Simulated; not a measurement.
# BP/GaN: band offsets and transmission through a thin layer, part 5 of 6

Aim: the band alignment of BP/GaN and what a thin layer of the second crystal passes. The lead is BP zinc blende(111) and the layer set into it GaN zinc blende(111), on a common net of side 3.217 Å (+0.0 % and +0.0 % against typed lattice constants near PBE's). Layer spacings come from each crystal relaxed along the normal on that net, and the joins take bond lengths estimated from both crystals. The first steps treat the bulk crystals alone. r2SCAN has lattice constants of its own, so the true strain differs.

r2SCAN DFT, plane waves, PAW files (the session's first sound run).

So far. Step 9 (Transmission through the layer, stack BP 14 / GaN 12 …): At the listed wavevectors the lead's channels close after -0.06 eV and open again at +1.38 eV (grid energies). At +1.58 eV, 0.2 eV over the upper of these grid energies, the mean transmission is 0.0019, and at -0.26 eV it is 0.0045. In the worse lead the potential repeats within 28 meV, which the program flags as too much for a lead, so a field runs through the lead, as a polar stacking gives, or the lead is short.

## Step 13: Relaxing the interfaces

This step: r2SCAN DFT, plane waves, PAW files.

The stack is relaxed at a fixed cell, since the spacings at the joins were only estimated. The total length stays as laid. The atoms in the middle of the lead are held.

Contents of input.yaml:

```yaml
crystal:
  lattice:
    - [3.217, 0.0, 0.0]
    - [-1.6085, 2.786003724, 0.0]
    - [1.6085, -0.928667908, 33.829786261]
  atoms:
    - { symbol: P, position: [0.0, 0.0, 0.0] }
    - { symbol: B, position: [0.3269002136, 0.6730997864, 0.0192993592] }
    - { symbol: P, position: [0.3075398523, 0.6924601477, 0.0773804431] }
    - { symbol: B, position: [0.6344400659, 0.3655599341, 0.0966798023] }
    - { symbol: P, position: [0.6150797046, 0.3849202954, 0.1547608861] }
    - { symbol: B, position: [-0.0580200818, 0.0580200818, 0.1740602454] }
    - { symbol: P, position: [-0.0773804431, 0.0773804431, 0.2321413292] }
    - { symbol: B, position: [0.2495197705, 0.7504802295, 0.2514406884] }
    - { symbol: P, position: [0.2301594092, 0.7698405908, 0.3095217723] }
    - { symbol: B, position: [0.5570596228, 0.4429403772, 0.3288211315] }
    - { symbol: P, position: [0.5376992616, 0.4623007384, 0.3869022153] }
    - { symbol: B, position: [-0.1354005249, 0.1354005249, 0.4062015746] }
    - { symbol: P, position: [-0.1547608861, 0.1547608861, 0.4642826584] }
    - { symbol: B, position: [0.1721393275, 0.8278606725, 0.4835820176] }
    - { symbol: "N", position: [0.1564980796, 0.8435019204, 0.5305057613] }
    - { symbol: Ga, position: [0.4835817912, 0.5164182088, 0.5492546264] }
    - { symbol: "N", position: [0.4643682519, 0.5356317481, 0.6068952444] }
    - { symbol: Ga, position: [-0.2085480365, 0.2085480365, 0.6256441095] }
    - { symbol: "N", position: [-0.2277615758, 0.2277615758, 0.6832847275] }
    - { symbol: Ga, position: [0.0993221358, 0.9006778642, 0.7020335926] }
    - { symbol: "N", position: [0.0801085965, 0.9198914035, 0.7596742106] }
    - { symbol: Ga, position: [0.4071923081, 0.5928076919, 0.7784230757] }
    - { symbol: "N", position: [0.3879787688, 0.6120212312, 0.8360636937] }
    - { symbol: Ga, position: [-0.2849375196, 0.2849375196, 0.8548125588] }
    - { symbol: "N", position: [-0.3041510589, 0.3041510589, 0.9124531768] }
    - { symbol: Ga, position: [0.0229326527, 0.9770673473, 0.9312020419] }
kpoints:
  mp_grid: { grid: [12, 12, 1] }
scf:
  occupations: { method: fixed }
  max_iter: 120
hamiltonian:
  xc: r2scan
relax:
  f_tol: 0.03
  max_steps: 40
  constraints: [{ sites: [2, 3, 4, 5, 6, 7, 8, 9, 10, 11] }]
output:
  forces: true
```

Launch:

```console
dft run input.yaml --threads 4 --pin off --max-ram 10240MiB --backend cpu --events-out ev --progress --plain --runs-dir out
```

Numbers of over 12 decimals in the logs are rounded to 6 here.

Output:

```text
[...]
Crystal: 26 atoms, lattice volume = 303.202 Å³
Basis set: ecut = 500 eV, 7659 PW (Γ), exchange–correlation on 96×96×1000 points (64 copies of the dense FFT grid, shifted against one another)
Bands: 108, of which v1, the nominal top of the filled ones, is band 82 counted from 1 (81 counted from 0)
Symmetry: 2 space group operations
k-points: 43 of 144 (time reversal used)
[...]
SCF iter   1: F=—  HF=-31474.392396 eV  |F-HF|=—  |Δ(HF+E_count)|=         —  Δρ=9.35e-3  dr2=3.47e-1  dr2_τ=1.46e0  ethr=1.77e-3  ⟨swp⟩=5.8  Hψ=15756  notcnv=0  defer=1022
[...]
SCF iter   6: F=-31474.780083 eV  HF=-31474.780085 eV  |F-HF|=1.84e-6  |Δ(HF+E_count)|=   2.51e-5  Δρ=6.55e-5  dr2=1.04e-5  dr2_τ=1.44e-6  ethr=1.37e-8  ⟨swp⟩=4.9  Hψ=15503  notcnv=0
SCF 1 converged in 6 iterations: F = -31474.780083 eV  dr2 = 1.04e-5
[...]
relax step   1: F+E_penalty+E_count = -31474.78008331 eV  Δ(F+E_penalty+E_count) = +0.000e0 eV  max|allowed force component| = 9.554e-1 eV/Å  Δτ_max = 0.0000 Å  (6 SCF iters, dr2 threshold 2.25e-5 eV, accepted)
[...]
SCF iter   5: F=-31474.810852 eV  HF=-31474.810851 eV  |F-HF|=2.97e-7  |Δ(HF+E_count)|=   9.14e-6  Δρ=7.08e-5  dr2=1.11e-5  dr2_τ=8.98e-7  ethr=3.48e-8  ⟨swp⟩=3.0  Hψ=16173  notcnv=0
SCF 2 converged in 5 iterations: F = -31474.810852 eV  dr2 = 1.11e-5
relax step   2: F+E_penalty+E_count = -31474.81085171 eV  Δ(F+E_penalty+E_count) = -3.077e-2 eV  max|allowed force component| = 1.752e-1 eV/Å  Δτ_max = 0.0511 Å  (5 SCF iters, dr2 threshold 5.71e-5 eV, accepted)
SCF iter   1: F=—  HF=-31474.806943 eV  |F-HF|=—  |Δ(HF+E_count)|=         —  Δρ=1.98e-3  dr2=4.53e-3  dr2_τ=2.15e-2  ethr=2.96e-5  ⟨swp⟩=3.3  Hψ=8942  notcnv=0  defer=774
[...]
SCF iter   5: F=-31474.813022 eV  HF=-31474.813023 eV  |F-HF|=4.04e-7  |Δ(HF+E_count)|=   9.76e-7  Δρ=2.27e-5  dr2=1.36e-6  dr2_τ=7.77e-8  ethr=1.17e-9  ⟨swp⟩=3.1  Hψ=16629  notcnv=0
SCF 3 converged in 5 iterations: F = -31474.813022 eV  dr2 = 1.36e-6
relax step   3: F+E_penalty+E_count = -31474.81302222 eV  Δ(F+E_penalty+E_count) = -2.171e-3 eV  max|allowed force component| = 1.255e-1 eV/Å  Δτ_max = 0.0147 Å  (5 SCF iters, dr2 threshold 1.92e-6 eV, accepted)
[...]
relax step   4: F+E_penalty+E_count = -31474.81366942 eV  Δ(F+E_penalty+E_count) = -6.472e-4 eV  max|allowed force component| = 3.630e-2 eV/Å  Δτ_max = 0.0083 Å  (5 SCF iters, dr2 threshold 9.84e-7 eV, accepted)
SCF iter   1: F=—  HF=-31474.813741 eV  |F-HF|=—  |Δ(HF+E_count)|=         —  Δρ=1.21e-4  dr2=2.75e-5  dr2_τ=9.50e-5  ethr=1.23e-7  ⟨swp⟩=2.0  Hψ=8682  notcnv=0  defer=774
[...]
SCF iter   4: F=-31474.813703 eV  HF=-31474.813703 eV  |F-HF|=4.63e-9  |Δ(HF+E_count)|=   1.65e-8  Δρ=5.27e-6  dr2=7.04e-8  dr2_τ=9.50e-9  ethr=6.10e-11  ⟨swp⟩=3.1  Hψ=16839  notcnv=0
SCF 5 converged in 4 iterations: F = -31474.813703 eV  dr2 = 7.04e-8
relax step   5: F+E_penalty+E_count = -31474.81370253 eV  Δ(F+E_penalty+E_count) = -3.311e-5 eV  max|allowed force component| = 3.841e-3 eV/Å  Δτ_max = 0.0011 Å  (4 SCF iters, accepted)
[...]
SCF iter   2: F=-31474.813703 eV  HF=-31474.813703 eV  |F-HF|=7.30e-9  |Δ(HF+E_count)|=   9.99e-9  Δρ=2.96e-6  dr2=2.31e-8  dr2_τ=1.03e-9  ethr=4.29e-11  ⟨swp⟩=4.0  Hψ=12763  notcnv=0
SCF 6 converged in 2 iterations: F = -31474.813703 eV  dr2 = 2.31e-8
SCF converged after 2 iterations
Free energy (F): -31474.813703 eV
[...]
Internal energy: -31474.813703 eV  (E = F + TS)
E sigma→0 (E₀):  -31474.813703 eV
Fermi energy:    10.235419 eV
[...]
--- Forces (eV/Å), atoms counted from 1 ---
  atom   1  P     -0.00000029     0.00000017     0.00076966
  atom   2  B      0.00000026    -0.00000015    -0.00013147
  atom   3  P     -0.00000223     0.00000129     0.12944828
  atom   4  B      0.00000285    -0.00000164    -0.00594923
  atom   5  P      0.00000234    -0.00000135     0.00411674
  atom   6  B     -0.00000239     0.00000138    -0.00482283
  atom   7  P      0.00000085    -0.00000049     0.00373177
  atom   8  B     -0.00000088     0.00000051    -0.00326728
  atom   9  P     -0.00000045     0.00000026     0.00438179
  atom  10  B      0.00000287    -0.00000166    -0.00113177
  atom  11  P      0.00000272    -0.00000157    -0.01886623
  atom  12  B      0.00001189    -0.00000686    -0.10720443
  atom  13  P     -0.00000409     0.00000236     0.00115826
  atom  14  B      0.00000363    -0.00000210     0.00126731
  atom  15  N     -0.00000119     0.00000068    -0.00281055
  atom  16  Ga     0.00000152    -0.00000088     0.00198511
  atom  17  N     -0.00000098     0.00000057    -0.00120610
  atom  18  Ga     0.00000077    -0.00000044    -0.00050831
  atom  19  N      0.00000028    -0.00000016     0.00096161
  atom  20  Ga     0.00000051    -0.00000029    -0.00169183
  atom  21  N     -0.00000079     0.00000046     0.00180530
  atom  22  Ga     0.00000028    -0.00000016    -0.00186347
  atom  23  N     -0.00000088     0.00000051     0.00184320
  atom  24  Ga    -0.00000024     0.00000014    -0.00288890
  atom  25  N      0.00000003    -0.00000002     0.00382360
  atom  26  Ga     0.00000005    -0.00000003    -0.00259043
  max |Σ_I F_I| component: 3.60e-4 eV/Å
--- Relaxed structure (5 steps of the walk, 5 accepted, 0 SCFs on fresh bases) ---
  F+E_penalty+E_count = -31474.81370253 eV   max|allowed force component| = 3.841e-3 eV/Å
  atoms:
    - { symbol: P, position: [-0.000135202, 0.000135202, 0.000405745] }
    - { symbol: B, position: [0.326845, 0.673155, 0.019466] }
    - { symbol: P, position: [0.3075398523, 0.692460, 0.0773804431] }
    - { symbol: B, position: [0.6344400659, 0.3655599341, 0.0966798023] }
    - { symbol: P, position: [0.615080, 0.384920, 0.154761] }
    - { symbol: B, position: [-0.058020, 0.058020, 0.174060] }
    - { symbol: P, position: [-0.077380, 0.077380, 0.232141] }
    - { symbol: B, position: [0.249520, 0.750480, 0.251441] }
    - { symbol: P, position: [0.230159, 0.769841, 0.309522] }
    - { symbol: B, position: [0.557060, 0.442940, 0.328821] }
    - { symbol: P, position: [0.537699, 0.462301, 0.386902] }
    - { symbol: B, position: [-0.135401, 0.135401, 0.406202] }
    - { symbol: P, position: [-0.154641, 0.154641, 0.463927] }
    - { symbol: B, position: [0.171716, 0.828284, 0.484855] }
    - { symbol: N, position: [0.156175, 0.843825, 0.531482] }
    - { symbol: Ga, position: [0.483268, 0.516732, 0.550203] }
    - { symbol: N, position: [0.464153, 0.535847, 0.607548] }
    - { symbol: Ga, position: [-0.208744, 0.208744, 0.626240] }
    - { symbol: N, position: [-0.227854, 0.227854, 0.683570] }
    - { symbol: Ga, position: [0.099259, 0.900741, 0.702233] }
    - { symbol: N, position: [0.080147, 0.919853, 0.759567] }
    - { symbol: Ga, position: [0.407260, 0.592740, 0.778226] }
    - { symbol: N, position: [0.388142, 0.611858, 0.835579] }
    - { symbol: Ga, position: [-0.284738, 0.284738, 0.854220] }
    - { symbol: N, position: [-0.303868, 0.303868, 0.911606] }
    - { symbol: Ga, position: [0.023106, 0.976894, 0.930683] }
```

Run time: 4.8 min. Hardware: 4 threads of Arm Neoverse V2, shared host; peak memory 2.1 GiB; 19 min of CPU time.

The steps of the relaxation:

```
step  energy less that of the first step (eV)  largest force component (eV/Å)
   1                                   0.0000                          0.9554
   2                                  -0.0308                          0.1752
   3                                  -0.0329                          0.1255
   4                                  -0.0336                          0.0363
   5                                  -0.0336                          0.0038
```

The atoms that moved most (Å):

```
atom     dx     dy      dz  length
 B14  0.000  0.000   0.043   0.043
 N15  0.000  0.000   0.033   0.033
Ga16  0.000  0.000   0.032   0.032
 N25  0.000  0.000  -0.029   0.029
 N17  0.000  0.000   0.022   0.022
Ga18  0.000  0.000   0.020   0.020
Ga24  0.000  0.000  -0.020   0.020
Ga26  0.000  0.000  -0.018   0.018
```

Final coordinates:

```xyz
26
Lattice="3.2170 0.0000 0.0000 -1.6085 2.7860 0.0000 1.6085 -0.9287 33.8298" Properties=species:S:1:pos:R:3 pbc="T T T"
P     0.0000    0.0000    0.0137
B     0.0000    1.8573    0.6585
P     0.0000    1.8573    2.6178
B     1.6085    0.9287    3.2707
P     1.6085    0.9287    5.2355
B     0.0000    0.0000    5.8884
P     0.0000    0.0000    7.8533
B     0.0000    1.8573    8.5062
P     0.0000    1.8573   10.4711
B     1.6085    0.9287   11.1239
P     1.6085    0.9287   13.0888
B     0.0000    0.0000   13.7417
P     0.0000    0.0000   15.6946
B     0.0000    1.8573   16.4026
N     0.0000    1.8573   17.9799
Ga    1.6085    0.9287   18.6133
N     1.6085    0.9287   20.5532
Ga    0.0000    0.0000   21.1856
N     0.0000    0.0000   23.1250
Ga    0.0000    1.8573   23.7564
N     0.0000    1.8573   25.6960
Ga    1.6085    0.9287   26.3272
N     1.6085    0.9287   28.2675
Ga    0.0000    0.0000   28.8981
N     0.0000    0.0000   30.8394
Ga    0.0000    1.8573   31.4848
```

This step gave:

| Item | Value |
| --- | --- |
| free energy | -31474.8137 eV |
| Fermi energy | 10.24 eV |

The largest force component on a free atom ends at 0.0038 eV/Å.

## Step 14: T(E) with relaxed joins, stack BP 14 / GaN 12, barrier thickness 15.88 Å

This step: r2SCAN DFT, plane waves, PAW files; ballistic transmission by layer matching, the first crystal as both leads.

T(E) again on the relaxed positions.

Contents of input.yaml:

```yaml
crystal:
  lattice:
    - [3.217, 0.0, 0.0]
    - [-1.6085, 2.786003724, 0.0]
    - [1.6085, -0.928667908, 33.829786261]
  atoms:
    - { symbol: P, position: [-0.0001352019, 0.0001352019, 0.0004057452] }
    - { symbol: B, position: [0.3268447995, 0.6731552005, 0.0194656762] }
    - { symbol: P, position: [0.3075398523, 0.6924601477, 0.0773804431] }
    - { symbol: B, position: [0.6344400659, 0.3655599341, 0.0966798023] }
    - { symbol: P, position: [0.6150797046, 0.3849202954, 0.1547608861] }
    - { symbol: B, position: [-0.0580200818, 0.0580200818, 0.1740602454] }
    - { symbol: P, position: [-0.0773804431, 0.0773804431, 0.2321413292] }
    - { symbol: B, position: [0.2495197705, 0.7504802295, 0.2514406884] }
    - { symbol: P, position: [0.2301594092, 0.7698405908, 0.3095217723] }
    - { symbol: B, position: [0.5570596228, 0.4429403772, 0.3288211315] }
    - { symbol: P, position: [0.5376992616, 0.4623007384, 0.3869022153] }
    - { symbol: B, position: [-0.1354005249, 0.1354005249, 0.4062015746] }
    - { symbol: P, position: [-0.1546414519, 0.1546414519, 0.4639273824] }
    - { symbol: B, position: [0.171716098, 0.828283902, 0.4848554142] }
    - { symbol: "N", position: [0.1561747576, 0.8438252424, 0.531481975] }
    - { symbol: Ga, position: [0.4832675773, 0.5167324227, 0.5502033338] }
    - { symbol: "N", position: [0.4641529782, 0.5358470218, 0.6075478059] }
    - { symbol: Ga, position: [-0.2087444551, 0.2087444551, 0.6262401608] }
    - { symbol: "N", position: [-0.227853539, 0.227853539, 0.6835695927] }
    - { symbol: Ga, position: [0.0992586847, 0.9007413153, 0.7022325123] }
    - { symbol: "N", position: [0.0801468593, 0.9198531407, 0.7595665151] }
    - { symbol: Ga, position: [0.4072602007, 0.5927397993, 0.778226237] }
    - { symbol: "N", position: [0.3881423663, 0.6118576337, 0.8355793635] }
    - { symbol: Ga, position: [-0.2847379237, 0.2847379237, 0.8542196284] }
    - { symbol: "N", position: [-0.3038679827, 0.3038679827, 0.9116060786] }
    - { symbol: Ga, position: [0.0231061941, 0.9768938059, 0.9306833122] }
kpoints:
  mp_grid: { grid: [12, 12, 1] }
scf:
  occupations: { method: fixed }
  max_iter: 120
hamiltonian:
  xc: r2scan
output:
  eigenvalues: true
  dos: null
  transmission:
    leads: [[6, 8]]
    kpoints: [[0.0, 0.0], [0.0, 0.4141]]
    e_range: [-1.5, 3.4]
    de: 0.06
  write_potential: true
  write_density: true
  volumetric_format: npy
checkpoint:
  write: relaxed.run
  compress: false
  write_wavefunctions: false
```

Output:

```text
Warning: the atoms were moved onto the symmetric positions of the space group found under crystal.symmetry.tolerance 1.0e-5 (fractional; no operation is sought that the atoms, as they stand in a round, miss by more than twice it, and no atom is moved by as much as it), and the run uses the moved positions. Before a round's move an operation carried an atom to 1.89e-5 Å from where it should land, the largest such dist [...]
[...]
Crystal: 26 atoms, lattice volume = 303.202 Å³
Basis set: ecut = 500 eV, 7659 PW (Γ), exchange–correlation on 96×96×1000 points (64 copies of the dense FFT grid, shifted against one another)
Bands: 108, of which v1, the nominal top of the filled ones, is band 82 counted from 1 (81 counted from 0)
Symmetry: 2 space group operations
k-points: 43 of 144 (time reversal used)
[...]
SCF iter   1: F=—  HF=-31474.430509 eV  |F-HF|=—  |Δ(HF+E_count)|=         —  Δρ=9.36e-3  dr2=3.87e-1  dr2_τ=1.46e0  ethr=1.77e-3  ⟨swp⟩=5.8  Hψ=15904  notcnv=0  defer=1011
[...]
SCF iter   9: F=-31474.813703 eV  HF=-31474.813703 eV  |F-HF|=5.13e-9  |Δ(HF+E_count)|=   6.90e-9  Δρ=2.42e-6  dr2=1.21e-8  dr2_τ=7.77e-10  ethr=5.36e-11  ⟨swp⟩=3.0  Hψ=9926  notcnv=0
SCF 1 converged in 9 iterations: F = -31474.813703 eV  dr2 = 1.21e-8
[...]
transmission: 12 of 96 steps passed
transmission: 20 of 96 steps passed
[...]
transmission: 96 of 96 steps passed
SCF converged after 9 iterations
Free energy (F): -31474.813703 eV
[...]
Internal energy: -31474.813703 eV  (E = F + TS)
E sigma→0 (E₀):  -31474.813703 eV
Fermi energy:    10.235466 eV
[...]
--- Band table (eV; the first three rows and the last of 43) ---
  k-point 0: bands = [... 78 lower, 9.7531, 9.7531, 10.2355, 10.2355, 10.7651, 11.5835, 12.1325, 12.6103, ... 22 higher]
  k-point 1: bands = [... 78 lower, 9.4852, 9.5994, 9.6336, 10.0681, 11.2216, 11.8862, 12.4561, 12.9318, ... 22 higher]
  k-point 2: bands = [... 78 lower, 8.7304, 9.1817, 9.2518, 9.6459, 12.0682, 12.4782, 12.6959, 13.0090, ... 22 higher]
  k-point 42: bands = [... 78 lower, 7.5277, 7.8654, 7.9585, 8.3643, 11.5874, 11.8357, 11.8812, 12.1500, ... 22 higher]
--- Transmission ---
  basis      : 91 plane waves across, 48 finite elements along
  points     : 2, as listed
[...]
channels       : 0.000000e0 a spin
[...]
slowest decay  : 0.1152 /Å at (0.0000, 0.0000)
  junction   : crystal 0 to crystal 0, 9.82 to 41.03 Å
    transmission   : 0.000000e0 a spin
[...]
```

It took 2 min on 4 threads; peak memory 2.3 GiB; 8.1 min of CPU time.

This step gave:

```
gap on the k-mesh                : 0.5296 eV
potential step in the lower lead : 38.7 meV
```

One spin. The transmission, mean over the listed wavevectors by energy, zero at the highest filled level on the SCF mesh:

```
energy (eV)  transmission, mean over the listed wavevectors
     -1.380                                          0.0185
     -1.200                                          0.0148
     -1.020                                          0.0119
     -0.780                                         0.00834
     -0.600                                         0.00582
     -0.420                                         0.00335
     -0.180                                               0
      0.000                                               0
      0.180                                               0
      0.420                                               0
      0.600                                               0
      0.780                                               0
      1.020                                               0
      1.200                                          5.6e-5
      1.380                                          7.3e-4
      1.620                                         0.00252
      1.800                                         0.00733
      1.980                                           0.295
      2.220                                           0.271
      2.400                                           0.471
      2.460                                           0.483
      2.580                                           0.428
      2.820                                           0.326
      3.000                                           0.338
      3.180                                           0.447
```

At the listed wavevectors the lead's channels close after -0.24 eV and open again at +1.20 eV (grid energies). At +1.40 eV, 0.2 eV over the upper of these grid energies, the mean transmission is 8.5e-4, and at -0.44 eV it is 0.0036. In the worse lead the potential repeats within 39 meV, which the program flags as too much for a lead, so a field runs through the lead, as a polar stacking gives, or the lead is short.

## Step 15: Band offsets on the relaxed joins

This step: Band offsets by the line-up of averaged potentials, r2SCAN DFT, plane waves, PAW files.

The spacings at the joins set the interface dipole, so the alignment is repeated on the relaxed stack.

Contents of align.yaml:

```yaml
offset:
  left: { bulk: { run: BP.run }, window: [5.701, 10.937], period: 2.6178 }
  right: { bulk: { run: GaN.run }, window: [22.658, 27.827], period: 2.5842 }
  interface: { run: relaxed.run, axis: 3 }
```

Launch:

```console
dft align-bands align.yaml -- --threads 4 --pin off
```

Output:

```text
valence offset -1.760 eV, conduction offset -1.183 eV (right less left)
[...]
line-up +1.5175 eV
[...]
```

Elapsed: 0.11 s, on 4 threads.

This step gave:

```yaml
valence_band_offset: -1.760 eV
conduction_band_offset: -1.183 eV
line_up_of_the_mean_potentials: 1.518 eV
climb_of_the_potential_across_the_left_window: 0.07535 eV
climb_of_the_potential_across_the_right_window: 0.1091 eV
```

The valence offset is -1.76 eV. The program warns that the averaged potential varies by up to 0.12 eV inside a window, over its limit of 0.03 eV, so these middles are not quite bulk-like. By hand: the valence edge lies +7.324 eV from the mean potential in the first crystal and +4.047 eV in the second, and the means differ by +1.518 eV across the join, so the offset is (+4.047) − (+7.324) + (+1.518) = -1.760 eV.

[end of part 5 of 6]

[Logs are printed without paths, hosts, clocks, repeated set-up lines and the standing remarks that a program may print on its own settings, such as how far it seeks lower states.]

[Hosts, paths, dates, database ids (printed as entryN), source tags and the programs' standing remarks are cut or masked in the printed files.]
